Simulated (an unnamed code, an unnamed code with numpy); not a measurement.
# Carriers in SnTe, part 3 of 3

Wanted: the gap, valleys, effective masses and constant-relaxation-time transport of SnTe.

unnamed code; DFT r2SCAN, scalar-relativistic, plane waves, PAW; PAW set soft_1.

So far, gap on the ground-state mesh (eV): step 2 (a first look on a coarse mesh) 0.0667; step 3 (relaxation) 0.140; step 4 (tighter thresholds) 0.139. The relaxed cell has a = 6.376 Å (conventional setting).

## Step 8: Curvature at the band edges

Central differences along 13 directions give the curvature at each extremum. Two step lengths are used, which the caption names.

File input.yaml:

```yaml
crystal:
  lattice:
    - [0.0, 3.1877931503, 3.1877931503]
    - [3.1877931503, 0.0, 3.1877931503]
    - [3.1877931503, 3.1877931503, 0.0]
  atoms:
    - { symbol: Sn, position: [0.0, 0.0, 0.0] }
    - { symbol: Te, position: [0.5, 0.5, 0.5] }
kpoints:
  mp_grid: { grid: [8, 8, 8] }
hamiltonian:
  xc: r2scan
  pseudopotentials: { kind: paw, paw: { folder: soft_1 } }
scf:
  occupations: { method: gaussian, width: 0.01 }
  n_extra_bands: 8
output:
  eigenvalues: true
  eigenstates:
    kpoints:
      - [0.0, 0.0, -0.5]
      - [0.0, 0.004058824, -0.495941176]
      - [0.004058824, 0.0, -0.495941176]
      - [0.004058824, 0.004058824, -0.5]
      - [0.002870022, 0.002870022, -0.494259956]
      - [-0.002870022, 0.002870022, -0.5]
      - [0.002870022, 0.005740044, -0.497129978]
      - [-0.002870022, 0.0, -0.497129978]
      [... 204 more points cut here ...]
checkpoint:
  read: start.run
  write: ck
  compress: false
  write_wavefunctions: false
  write_every: 100000
```

Run with:

```sh
$ dft run input.yaml --threads 4 --pin off --max-ram 9216MiB --backend cpu --events-out ev --progress --plain --runs-dir out
```

Numbers of over 12 decimals in the logs are rounded to 6 here.

Log:

```text
[...]
Crystal: 2 atoms, lattice volume = 64.789 Å³
Basis set: ecut = 500 eV, 1639 PW (Γ), exchange–correlation on 144×144×144 points (64 copies of the dense FFT grid, shifted against one another)
Bands: 23, of which v1, the nominal top of the filled ones, is band 15 counted from 1 (14 counted from 0)
Symmetry: 48 space group operations
[...]
k-points: 29 of 512
[...]
SCF iter   2: F=-13034.130109 eV  HF=-13034.130109 eV  |F-HF|=4.51e-10  |Δ(HF+E_count)|=   9.09e-8  Δρ=8.92e-7  dr2=2.85e-10  dr2_τ=6.21e-11  ethr=1.41e-12  ⟨swp⟩=7.3  Hψ=3137  notcnv=0
SCF 1 converged in 2 iterations: F = -13034.130109 eV  dr2 = 2.85e-10
[...]
SCF converged after 2 iterations
Free energy (F): -13034.130109 eV
[...]
Internal energy: -13034.130109 eV  (E = F + TS)
E sigma→0 (E₀):  -13034.130109 eV
Fermi energy:    9.306530 eV
[...]
--- Band table (eV; the first three rows and the last of 29) ---
  k-point 0: bands = [... 11 lower, 4.3601, 6.8488, 6.8488, 6.8488, 12.5938, 12.5938, 12.5938, 14.2924, ... 4 higher]
  k-point 1: bands = [... 11 lower, 3.6155, 6.8766, 6.8766, 7.3979, 11.9119, 11.9119, 11.9848, 14.2315, ... 4 higher]
  k-point 2: bands = [... 11 lower, 2.3037, 6.9701, 6.9701, 8.1716, 10.7955, 10.7955, 10.9353, 14.6564, ... 4 higher]
  k-point 28: bands = [... 11 lower, 1.5930, 4.2483, 4.2483, 8.2118, 10.0806, 14.0547, 14.0547, 15.4177, ... 4 higher]
```

Elapsed: 12 s, on 4 threads of Intel Xeon at 2.50GHz (Skylake/Cascade Lake), shared host; peak memory 0.6 GiB.

Numbers from this step:

```
gap                             : 0.1389 eV
least direct gap at the extrema : 0.1389 eV
```

Principal masses from central differences at 0.008 and 0.03 1/Å; none where several bands meet, where no mass tensor could be fitted or where the gap at the point is too small for a parabola. Band extrema:

```csv
band,point,k1,k2,k3,valleys in the zone,degeneracy,E - E_VBM (eV),direct gap there (eV),m1 (m_e),m2 (m_e),m3 (m_e),DOS mass of one valley (m_e),conductivity mass (m_e),non-parabolicity (1/eV)
conduction,L,0,0,-0.5,4,1,0.1389,0.1389,0.0672,0.119,0.119,0.0986,0.0949,13
conduction,"(0,0.03,-0.44)",0,0.0259,-0.4381,24,1,0.2275,0.4736,0.0597,0.255,2.02,0.313,0.142,5.4
valence,L,0,0,-0.5,4,1,0,0.1389,0.0186,0.0186,0.069,0.0288,0.0246,3.7
valence,Γ-K 0.50,0,0.1869,-0.1869,12,1,-0.4382,1.071,0.0448,0.111,3.7,0.264,0.0948,1.1
```

Cartesian directions of the cell. Directional masses, by row:

```csv
band,point,branch from the edge,offset from the edge (eV),m along 100 (m_e),m along 010 (m_e),m along 001 (m_e),m along 110 (m_e),m along 101 (m_e),m along 011 (m_e),m along 111 (m_e)
conduction,L,1,0,0.0988,0.0988,0.0988,0.0791,0.117,0.117,0.108
conduction,"(0,0.03,-0.44)",1,0,0.203,0.127,0.127,0.67,0.0874,0.234,0.236
valence,L,1,0,0.0247,0.0247,0.0247,0.0362,0.0186,0.0186,0.0202
valence,Γ-K 0.50,1,0,3.91,0.0638,0.0638,0.125,0.125,0.0448,0.0667
```

The refined gap is 0.139 eV, within a few meV of the value on the ground-state mesh. Spin–orbit coupling is left out, and with these heavy atoms it can move the edges and change the masses.

## Step 9: Transport from the interpolated bands

The bands are interpolated by star functions and summed on a fine mesh. With rigid bands and one relaxation time τ, the Seebeck coefficient is free of τ and the conductivities scale with it.

This step: DFT r2SCAN, scalar-relativistic, plane waves, PAW; PAW set soft_1 (unnamed code with numpy post-processing).

Numbers from this step:

| Property | Result |
| --- | --- |
| hole density-of-states mass at 300 K | 0.136 m_e, all valleys |
| electron density-of-states mass at 300 K | 0.238 m_e, all valleys; rough where light |
| gap used | 0.1389 eV |

Rigid bands, constant relaxation time; rows that the mesh does not resolve are left out; x, y and z agree. Transport, by row:

```csv
T (K),"doping (cm^-3, + holes)",mu - E_VBM (eV),S x (uV/K),sigma/tau x (1/(Ω m s)),kappa_e/tau x (W/(m K s)),S² sigma/tau x (W/(m K² s)),"R_H, B along z (cm³/C)",Lorenz number (1e-8 V²/K²),conductivity mass (m_e),minority/majority carriers,mean S with tau ~ 1/DOS (uV/K)
300,-1.00e21,0.4127,-89,1.60e20,1.07e15,1.27e12,-0.0027,2.22,0.176,1.50e-10,-57.4
300,-3.00e20,0.3363,-156.9,4.55e19,3.28e14,1.12e12,-0.0114,2.4,0.186,9.40e-9,-20.1
300,-1.00e20,0.2879,-193.3,1.53e19,1.60e14,5.73e11,-0.0442,3.47,0.184,1.80e-7,29.8
300,-3.00e18,0.1468,-245.9,7.33e17,8.01e12,4.43e10,-2.12,3.64,0.115,0.0014,-137.3
300,1.00e20,-0.3351,44.5,2.55e19,2.25e14,5.06e10,0.0498,2.94,0.11,3.20e-10,-21.8
300,3.00e20,-0.4484,74.5,6.08e19,5.08e14,3.38e11,0.013,2.79,0.139,1.30e-12,-30
300,1.00e21,-0.5751,38.5,1.76e20,1.16e15,2.60e11,0.00331,2.2,0.161,2.90e-15,23.6
600,-1.00e21,0.3934,-153.7,1.60e20,2.03e15,3.78e12,-0.00257,2.11,0.176,2.10e-6,-70.5
600,-3.00e20,0.2965,-235.8,4.74e19,6.56e14,2.64e12,-0.0101,2.31,0.178,4.60e-5,-38.5
600,-1.00e20,0.226,-304,1.61e19,2.84e14,1.48e12,-0.0354,2.94,0.175,5.40e-4,-45.4
600,-3.00e19,0.1561,-363.5,5.12e18,1.45e14,6.76e11,-0.124,4.73,0.166,0.0069,-63.6
600,-1.00e19,0.0986,-343,2.08e18,1.45e14,2.45e11,-0.159,11.6,-,0.058,23.2
600,-3.00e18,0.0521,-143.3,1.39e18,1.72e14,2.85e10,0.51,20.6,-,0.32,138.8
600,-1.00e18,0.0321,-23.7,1.40e18,1.64e14,7.83e8,0.918,19.6,-,0.67,159.9
600,3.00e18,-0.0134,141.5,2.01e18,1.17e14,4.03e10,1.05,9.67,-,0.3,150
600,1.00e20,-0.2993,112.2,2.52e19,4.91e14,3.18e11,0.05,3.24,0.112,5.10e-5,-12.4
600,3.00e20,-0.4181,116.5,6.01e19,9.60e14,8.15e11,0.0134,2.66,0.141,1.70e-6,-30.2
600,1.00e21,-0.5662,71.2,1.66e20,2.04e15,8.38e11,0.00323,2.05,0.17,2.90e-8,21.2
900,-1.00e21,0.3596,-198.3,1.58e20,2.78e15,6.21e12,-0.00235,1.96,0.178,1.10e-4,-82.4
900,-3.00e20,0.2392,-286.7,4.77e19,9.85e14,3.92e12,-0.00868,2.29,0.177,0.0016,-54.2
900,-1.00e20,0.1457,-347.9,1.68e19,6.38e14,2.03e12,-0.0228,4.23,0.171,0.016,6.4
900,-3.00e19,0.0585,-287.9,7.12e18,8.44e14,5.90e11,0.00778,13.2,-,0.13,106.7
900,-1.00e19,0.0083,-130.5,5.67e18,9.54e14,9.66e10,0.118,18.7,-,0.46,124.4
900,-3.00e18,-0.0144,-47.2,5.65e18,9.34e14,1.26e10,0.17,18.4,-,0.78,121
900,-1.00e18,-0.0212,-23.4,5.72e18,9.20e14,3.12e9,0.182,17.9,-,0.92,119
900,-1.00e17,-0.0244,-12.8,5.75e18,9.12e14,9.47e8,0.187,17.6,-,0.99,118
900,1.00e17,-0.0251,-10.5,5.76e18,9.10e14,6.37e8,0.188,17.6,-,0.99,117.7
900,1.00e18,-0.0282,-0.2,5.81e18,9.02e14,322000,0.192,17.3,-,0.92,116.6
900,3.00e18,-0.0354,21.7,5.94e18,8.81e14,2.80e9,0.2,16.5,-,0.78,113.9
900,1.00e19,-0.0605,85.3,6.62e18,7.96e14,4.81e10,0.208,13.4,-,0.43,102.3
900,3.00e19,-0.1245,160.5,9.94e18,6.30e14,2.56e11,0.151,7.04,-,0.1,68.7
900,1.00e20,-0.247,170.5,2.35e19,7.57e14,6.82e11,0.0501,3.59,0.121,0.0069,14
900,3.00e20,-0.378,151.4,5.70e19,1.31e15,1.31e12,0.0137,2.56,0.148,4.30e-4,-17
900,1.00e21,-0.5478,98.8,1.55e20,2.81e15,1.51e12,0.00311,2.01,0.182,1.40e-5,9.3
```

Mean of the diagonal. The Seebeck coefficient by p-type doping:

```csv
p-type doping (cm^-3),300 K (μV/K),600 K (μV/K),900 K (μV/K)
1.0e17,-,-,-10.5
1.0e18,-,-,-0.2
3.0e18,-,142,21.7
1.0e19,-,-,85.3
3.0e19,-,-,160
1.0e20,44.5,112,170
3.0e20,74.5,116,151
1.0e21,38.5,71.2,98.8
```

The density of states has structure finer than the step of the table below, so its rows give means over 0.1 eV, whole bins alone (the curve runs from -1.5 to 1.62 eV). Peaks (eV: height): -1.12: 2.54, 0.78: 2.10.

Density of states against energy, zero at the valence-band maximum; means over each step:

energy (eV), density of states (states/eV/cell) and a bar:
```
     -1.4       0.96 ###############
     -1.3       1.11 #################
     -1.2       1.38 ######################
     -1.1       1.91 ##############################
     -1.0       1.13 ##################
     -0.9       0.93 ###############
     -0.8       0.69 ###########
     -0.7       0.56 #########
     -0.6       0.46 #######
     -0.5       0.36 ######
     -0.4       0.10 ##
     -0.3       0.04 #
     -0.2       0.02 
     -0.1       0.01 
      0.0       0.00 
      0.1       0.00 
      0.2       0.01 
      0.3       0.18 ###
      0.4       0.73 ###########
      0.5       1.07 #################
      0.6       1.79 ############################
      0.7       1.89 ##############################
      0.8       1.91 ##############################
      0.9       1.59 #########################
      1.0       1.45 #######################
      1.1       1.31 #####################
      1.2       1.23 ###################
      1.3       1.21 ###################
      1.4       1.18 ##################
      1.5       1.13 ##################
```

The hot, lightly doped rows show conduction by both carriers. Its onset is set by the gap, which a semilocal level does not get right.

Settings: bands on 16×16×16 points, 940 star functions (5 a point), sums on 99×99×99; no shift of the gap.

The thermal density-of-states mass of electrons, 0.24 mₑ, agrees with 0.25 mₑ from the curvature and the valley count.

## Step 10: Outcome

```json
{"gap": "0.139 eV, direct", "valence-band maximum": "L", "conduction-band minimum": "L", "electron masses (mₑ)": "0.0672, 0.119, 0.119", "electron valleys": "4", "hole masses (mₑ)": "0.0186, 0.0186, 0.069", "hole valleys": "4"}
```

What this shows: SnTe has a direct gap of 0.14 eV at this level, from L to L, with conductivity masses of 0.095 mₑ (from the curvature) for electrons and 0.025 mₑ for holes. The conduction valley is anisotropic: its heaviest mass is 1.8 times its lightest. It turns non-parabolic quickly (13 per eV), so the mass rises with filling. A second conduction valley lies only 0.089 eV higher and fills at high doping or temperature. At 1e20 cm⁻³ and 300 K the power factor over τ is larger for electrons, by a factor of 11; equal relaxation times are assumed, which favours heavy bands. At low doping and high temperature, carriers excited across this gap cut the Seebeck coefficient and raise the Lorenz number. Semilocal functionals usually give gaps that are too small, and light masses that are too light along with them. Spin–orbit coupling is left out, which can shift and split bands of the heavier elements. The PAW files were made for PBE, whichever functional acts on the valence electrons.

[Launcher and loader lines and one remark on files are left out of these logs.]

[Logs are printed without paths, hosts, clocks, repeated set-up lines and the standing remarks that a program may print on its own settings, such as how far it seeks lower states.]

[Hosts, paths, dates, database ids (printed as entryN), source tags and the programs' standing remarks are cut or masked in the printed files.]
